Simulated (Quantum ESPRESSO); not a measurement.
# Al3GaAs4 (alloy, x = 0.25, one random ordering in a cell of 16 atoms, cell built by hand): band edges, effective masses and transport, part 5 of 7

Wanted: the gap, valleys, effective masses and constant-relaxation-time transport of Al3GaAs4 (alloy, x = 0.25, one random ordering in a cell of 16 atoms, cell built by hand).

Quantum ESPRESSO 7.5; DFT PBEsol, scalar-relativistic, plane waves, GBRV ultrasoft pseudopotentials.

So far, gap on the ground-state mesh (eV): step 2 (a first look on a coarse mesh) 1.08; step 3 (relaxing the structure) 1.06. The relaxed cell has a, b, c = 4.016, 8.026, 11.335 Å (conventional setting).

The structure was built from a prototype and need not be the compound's stable phase.

## Step 6: Bands along a path

The levels are followed along a path through the zone.

A path through the symmetry points, for the eye.

File bands.in:

```
 &control
  verbosity = 'high'
    calculation='bands',
    prefix='x',
    outdir='./tmp',
    pseudo_dir='./pseudo',
 /
 &system
  nbnd = 38
    ibrav=0,
    nat=8,
    ntyp=3,
    ecutwfc=45.0,
    ecutrho=270.0,
    occupations='fixed',
 /
 &electrons
  diago_full_acc = .true.
  diago_thr_init = 1.0d-9
    conv_thr=1.0d-12,
    mixing_beta=0.7,
    electron_maxstep=100,
 /
ATOMIC_SPECIES
 Ga     69.7230  Ga.upf
 Al     26.9815  Al.upf
 As     74.9216  As.upf
CELL_PARAMETERS angstrom
     4.016329037    0.000000000    0.000000000
     0.000000000    4.013099232    5.667697450
     0.000000000   -4.013099232    5.667697450
ATOMIC_POSITIONS crystal
 Ga     0.000000000   0.000072043   0.000072043
 Al     0.500000000   0.499495421   0.000447937
 Al     0.000000000   0.499793026   0.499793026
 Al     0.500000000   0.000447937   0.499495421
 As     0.000000000   0.375441329   0.874894706
 As     0.500000000   0.874758951   0.874758951
 As     0.000000000   0.874894706   0.375441329
 As     0.500000000   0.375096588   0.375096588
K_POINTS crystal
 92
   0.000000000  0.000000000  0.000000000 1
   0.000000000  0.062500000  0.062500000 1
   0.000000000  0.125000000  0.125000000 1
   0.000000000  0.187500000  0.187500000 1
   0.000000000  0.250000000  0.250000000 1
   0.000000000  0.312500000  0.312500000 1
   0.000000000  0.375000000  0.375000000 1
   0.000000000  0.437500000  0.437500000 1
      [... 84 more points cut here ...]
```

Started as:

```bash
$ OMP_NUM_THREADS=1 mpirun -n 4 pw.x -nk 4 -in bands.in > bands.out
```

What it wrote:

```text
[banner, memory and clock lines left out]
Program PWSCF v.7.5

     Atomic positions and unit cell read from directory:
     ./tmp/x.save/

     Message from routine setup:
     using ibrav=0 with symmetry is DISCOURAGED, use correct ibrav instead

     G-vector sticks info

     bravais-lattice index     =            0
     lattice parameter (alat)  =       7.5898  a.u.
     unit-cell volume          =    1232.9414 (a.u.)^3
     number of atoms/cell      =            8
     number of atomic types    =            3
     number of electrons       =        48.00
     number of Kohn-Sham states=           38
     kinetic-energy cutoff     =      45.0000  Ry
     charge density cutoff     =     270.0000  Ry
     Exchange-correlation= SLA  PW   PSX  PSC
                           (   1   4  10   8   0   0   0)

     celldm(1)=   7.589762  celldm(2)=   0.000000  celldm(3)=   0.000000
     celldm(4)=   0.000000  celldm(5)=   0.000000  celldm(6)=   0.000000

     crystal axes: (cart. coord. in units of alat)
               a(1) = (   1.000000   0.000000   0.000000 )
               a(2) = (   0.000000   0.999196   1.411164 )
               a(3) = (   0.000000  -0.999196   1.411164 )

     reciprocal axes: (cart. coord. in units 2 pi/alat)
               b(1) = (  1.000000  0.000000 -0.000000 )
               b(2) = ( -0.000000  0.500402  0.354318 )
               b(3) = (  0.000000 -0.500402  0.354318 )

     PseudoPot. # 1 for Ga read from file:
     ./pseudo/Ga.upf
     Pseudo is Ultrasoft + core correction, Zval = 19.0
     Using radial grid of  871 points,  6 beta functions with:
                l(1) =   0
                l(2) =   0
                l(3) =   1
                l(4) =   1
                l(5) =   2
                l(6) =   2
     Q(r) pseudized with  8 coefficients,  rinner =    1.250   1.250   1.250
                                                       1.250   1.250

     PseudoPot. # 2 for Al read from file:
     ./pseudo/Al.upf
     Pseudo is Ultrasoft + core correction, Zval =  3.0
     Using radial grid of  893 points,  3 beta functions with:
                l(1) =   0
                l(2) =   1
                l(3) =   2
     Q(r) pseudized with  8 coefficients,  rinner =    0.900   0.900   0.900
                                                       0.900   0.900

     PseudoPot. # 3 for As read from file:
     ./pseudo/As.upf
     Pseudo is Ultrasoft + core correction, Zval =  5.0
     Using radial grid of  875 points,  6 beta functions with:
                l(1) =   0
                l(2) =   0
                l(3) =   1
                l(4) =   1
                l(5) =   2
                l(6) =   2
     Q(r) pseudized with  8 coefficients,  rinner =    1.300   1.300   1.300
                                                       1.300   1.300

     atomic species   valence    mass     pseudopotential
     Ga               19.00    69.72300     Ga( 1.00)
     Al                3.00    26.98150     Al( 1.00)
     As                5.00    74.92160     As( 1.00)

      4 Sym. Ops. (no inversion) found

   Cartesian axes

     site n.     atom                  positions (alat units)
         1        Ga     tau(   1) = (   0.0000000  -0.0000000   0.0002033  )
         2        Al     tau(   2) = (   0.5000000   0.4986462   0.7055019  )
         3        Al     tau(   3) = (   0.0000000   0.0000000   1.4105795  )
         4        Al     tau(   4) = (   0.5000000  -0.4986462   0.7055019  )
         5        As     tau(   5) = (   0.0000000  -0.4990517   1.7644287  )
         6        As     tau(   6) = (   0.5000000   0.0000000   2.4688560  )
         7        As     tau(   7) = (   0.0000000   0.4990517   1.7644287  )
         8        As     tau(   8) = (   0.5000000   0.0000000   1.0586453  )

   Crystallographic axes

     site n.     atom                  positions (cryst. coord.)
         1        Ga     tau(   1) = (  0.0000000  0.0000720  0.0000720  )
         2        Al     tau(   2) = (  0.5000000  0.4994954  0.0004479  )
         3        Al     tau(   3) = (  0.0000000  0.4997930  0.4997930  )
         4        Al     tau(   4) = (  0.5000000  0.0004479  0.4994954  )
         5        As     tau(   5) = (  0.0000000  0.3754413  0.8748947  )
         6        As     tau(   6) = (  0.5000000  0.8747590  0.8747590  )
         7        As     tau(   7) = (  0.0000000  0.8748947  0.3754413  )
         8        As     tau(   8) = (  0.5000000  0.3750966  0.3750966  )

     number of k points=    92
                       cart. coord. in units 2pi/alat
        k(    1) = (   0.0000000   0.0000000   0.0000000), wk =   0.0217391
        k(    2) = (   0.0000000   0.0000000   0.0442897), wk =   0.0217391
        k(    3) = (   0.0000000   0.0000000   0.0885794), wk =   0.0217391
        k(    4) = (   0.0000000   0.0000000   0.1328691), wk =   0.0217391
        k(    5) = (   0.0000000   0.0000000   0.1771588), wk =   0.0217391
        k(    6) = (   0.0000000  -0.0000000   0.2214485), wk =   0.0217391
        [...]

                       cryst. coord.
        k(    1) = (   0.0000000   0.0000000   0.0000000), wk =   0.0217391
        k(    2) = (   0.0000000   0.0625000   0.0625000), wk =   0.0217391
        k(    3) = (   0.0000000   0.1250000   0.1250000), wk =   0.0217391
        k(    4) = (   0.0000000   0.1875000   0.1875000), wk =   0.0217391
        k(    5) = (   0.0000000   0.2500000   0.2500000), wk =   0.0217391
        k(    6) = (   0.0000000   0.3125000   0.3125000), wk =   0.0217391
        [...]

     Dense  grid:    92381 G-vectors     FFT dimensions: (  40,  72,  72)

     Smooth grid:    50305 G-vectors     FFT dimensions: (  36,  60,  60)

     Dynamical RAM for                 wfc:       3.64 MB

     Dynamical RAM for     wfc (w. buffer):       3.64 MB

     Dynamical RAM for           str. fact:       4.23 MB

     Dynamical RAM for           local pot:       0.00 MB

     Dynamical RAM for          nlocal pot:      11.22 MB

     Dynamical RAM for                qrad:       3.96 MB

     Dynamical RAM for          rho,v,vnew:       8.97 MB

     Dynamical RAM for           G-vectors:       5.67 MB

     Dynamical RAM for          h,s,v(r/c):       0.26 MB

     Dynamical RAM for          <psi|beta>:       0.07 MB

     Dynamical RAM for                 psi:       7.29 MB

     Dynamical RAM for                hpsi:       7.29 MB

     Dynamical RAM for                spsi:       7.29 MB

     Dynamical RAM for      wfcinit/wfcrot:       7.32 MB

     Dynamical RAM for           addusdens:      68.01 MB

     The potential is recalculated from file :
     ./tmp/x.save/charge-density

     Starting wfcs are   40 randomized atomic wfcs

     Band Structure Calculation
     Davidson diagonalization with overlap

     Computing kpt #:     1  of    23 on this pool

     Computing kpt #:     2  of    23 on this pool

     Computing kpt #:     3  of    23 on this pool

     Computing kpt #:     4  of    23 on this pool

     Computing kpt #:     5  of    23 on this pool

     Computing kpt #:     6  of    23 on this pool

     Computing kpt #:     7  of    23 on this pool

     Computing kpt #:     8  of    23 on this pool

     Computing kpt #:     9  of    23 on this pool

     Computing kpt #:    10  of    23 on this pool

     Computing kpt #:    11  of    23 on this pool

     Computing kpt #:    12  of    23 on this pool
     c_bands:  1 eigenvalues not converged

     Computing kpt #:    13  of    23 on this pool

     Computing kpt #:    14  of    23 on this pool

     Computing kpt #:    15  of    23 on this pool

     Computing kpt #:    16  of    23 on this pool

     Computing kpt #:    17  of    23 on this pool

     Computing kpt #:    18  of    23 on this pool

     Computing kpt #:    19  of    23 on this pool

     Computing kpt #:    20  of    23 on this pool

     Computing kpt #:    21  of    23 on this pool

     Computing kpt #:    22  of    23 on this pool

     Computing kpt #:    23  of    23 on this pool

     ethr =  1.00E-09,  avg # of iterations = 58.1

     End of band structure calculation

          k = 0.0000 0.0000 0.0000 (  6275 PWs)   bands (ev):

   -88.5412 -88.5408 -88.5396  -9.1770  -9.1558  -9.1213  -9.0766  -9.0661
    -6.7902  -5.3346  -5.2274  -4.6880  -0.8902  -0.4039  -0.2998   2.9764
     2.9866   4.3589   4.3717   4.3900   4.4075   5.2870   5.2917   5.2923
     6.3540   6.6428   7.1463   7.2810   7.4383   9.3857   9.3866   9.3930
     9.8262   9.8291   9.9404   9.9863  12.8508  12.9030

          k = 0.0000 0.0000 0.0443 (  6253 PWs)   bands (ev):

   -88.5412 -88.5406 -88.5395  -9.1771  -9.1557  -9.1213  -9.0766  -9.0661
    -6.7769  -5.3384  -5.2311  -4.7228  -0.8549  -0.3764  -0.2575   2.9907
     3.0009   4.2817   4.3019   4.3562   4.3864   5.0987   5.2507   5.2511
     6.4713   6.7054   7.2764   7.3657   7.4704   9.3321   9.4460   9.4535
     9.8082   9.8579   9.9614   9.9687  12.9079  12.9627

          k = 0.0000 0.0000 0.0886 (  6277 PWs)   bands (ev):

   -88.5413 -88.5407 -88.5395  -9.1773  -9.1555  -9.1213  -9.0766  -9.0661
    -6.7369  -5.3493  -5.2414  -4.8213  -0.7552  -0.2955  -0.1320   3.0335
     3.0435   4.0315   4.0425   4.3486   4.3759   4.7001   5.1350   5.1352
     6.6065   6.9498   7.5619   7.5861   7.6128   9.1815   9.6188   9.6262
     9.7625   9.9030   9.9519  10.0523  13.0395  13.1079

          k = 0.0000 0.0000 0.1329 (  6271 PWs)   bands (ev):

   -88.5414 -88.5407 -88.5395  -9.1777  -9.1553  -9.1213  -9.0766  -9.0661
    -6.6709  -5.3661  -5.2567  -4.9687  -0.6051  -0.1653   0.0715   3.1043
     3.1141   3.6765   3.7138   4.2390   4.3374   4.3600   4.9627   4.9634
     6.7122   7.2788   7.7304   7.8709   8.0331   8.9643   9.7278   9.8511
     9.8835   9.8980  10.1056  10.1873  13.1206  13.2255

     [... levels at further points cut ...]
          k = 0.5000 0.0000 0.3543 (  6312 PWs)   bands (ev):

   -88.5414 -88.5408 -88.5397  -9.1817  -9.1497  -9.1273  -9.0769  -9.0680
    -5.3407  -5.2357  -4.6937  -4.6917  -1.1027  -0.4059  -0.3456  -0.2321
     2.9873   2.9925   2.9935   3.0005   4.3636   4.3739   4.4053   4.4180
     6.5526   6.6226   6.6344   7.2926   7.3645   7.5623   9.8291   9.8295
     9.9683   9.9833  12.8473  12.9099  15.3947  15.4936

     XML data file, pseudopotentials, collected wavefunctions
```

Elapsed: 2 min, on 4 MPI ranks of Arm Neoverse V2, shared host; peak memory 0.13 GiB; 8.1 min of CPU time.

Electronic bands along the path, in eV, zero at the Fermi or highest occupied level of the dense run; v1 is the highest filled band, c1 the lowest empty one:

```
     point     v4     v3     v2     v1    c1    c2    c3    c4
         Γ  -0.89  -0.01   0.00   0.00  1.06  1.35  1.85  1.99
   halfway  -0.97  -0.95  -0.54  -0.53  1.54  2.30  2.66  2.85
         Y  -1.41  -1.38  -1.00  -0.97  2.20  2.42  3.09  3.20
   halfway  -1.43  -1.39  -1.24  -0.74  2.33  2.56  2.90  3.30
        C0  -1.51  -1.42  -1.33  -0.52  2.49  2.68  2.84  3.34
jump to Σ0  -1.51  -1.42  -1.33  -0.52  2.49  2.68  2.84  3.34
   halfway  -1.13  -1.07  -0.68  -0.10  1.81  2.19  2.67  2.86
         Γ  -0.89  -0.01   0.00   0.00  1.06  1.35  1.85  1.99
   halfway  -1.65  -1.65  -1.14  -0.19  2.03  2.95  3.44  3.62
         Z  -2.97  -2.97  -0.99  -0.97  3.03  3.21  4.31  4.31
   halfway  -2.02  -2.01  -1.88  -1.87  3.20  3.32  3.65  3.89
        A0  -1.73  -1.68  -1.10  -1.07  1.65  1.71  2.04  2.59
jump to E0  -1.73  -1.68  -1.10  -1.07  1.65  1.71  2.04  2.59
   halfway  -1.16  -1.16  -0.96  -0.92  1.38  1.43  1.56  2.21
         T  -0.93  -0.92  -0.89  -0.87  1.26  1.33  1.34  2.00
   halfway  -1.46  -1.40  -1.23  -1.15  2.38  2.70  2.75  2.96
         Y  -1.41  -1.38  -1.00  -0.97  2.20  2.42  3.09  3.20
 jump to Γ  -0.89  -0.01   0.00   0.00  1.06  1.35  1.85  1.99
   halfway  -0.82  -0.81  -0.18  -0.17  1.60  1.82  2.40  2.71
         S  -0.61  -0.59  -0.47  -0.46  1.90  2.37  2.39  2.50
   halfway  -2.00  -1.98  -1.10  -1.02  3.11  3.41  3.54  3.70
         R  -1.75  -1.74  -1.72  -1.67  2.14  2.37  2.39  2.62
   halfway  -2.33  -2.32  -1.46  -1.46  2.93  3.13  3.39  3.62
         Z  -2.97  -2.97  -0.99  -0.97  3.03  3.21  4.31  4.31
   halfway  -1.99  -1.95  -0.96  -0.93  2.36  2.41  2.42  2.87
         T  -0.93  -0.92  -0.89  -0.87  1.26  1.33  1.34  2.00
```

On this path the gap is direct, 1.06 eV, with the valence top at Γ and the conduction bottom at Γ.

(Part 5 of 7 ends here.)

[Launcher and loader lines and one remark on files are left out of these logs.]

[Logs are printed without paths, hosts, clocks, repeated set-up lines and the standing remarks that a program may print on its own settings, such as how far it seeks lower states.]

[Hosts, paths, dates, database ids (printed as entryN), source tags and the programs' standing remarks are cut or masked in the printed files.]
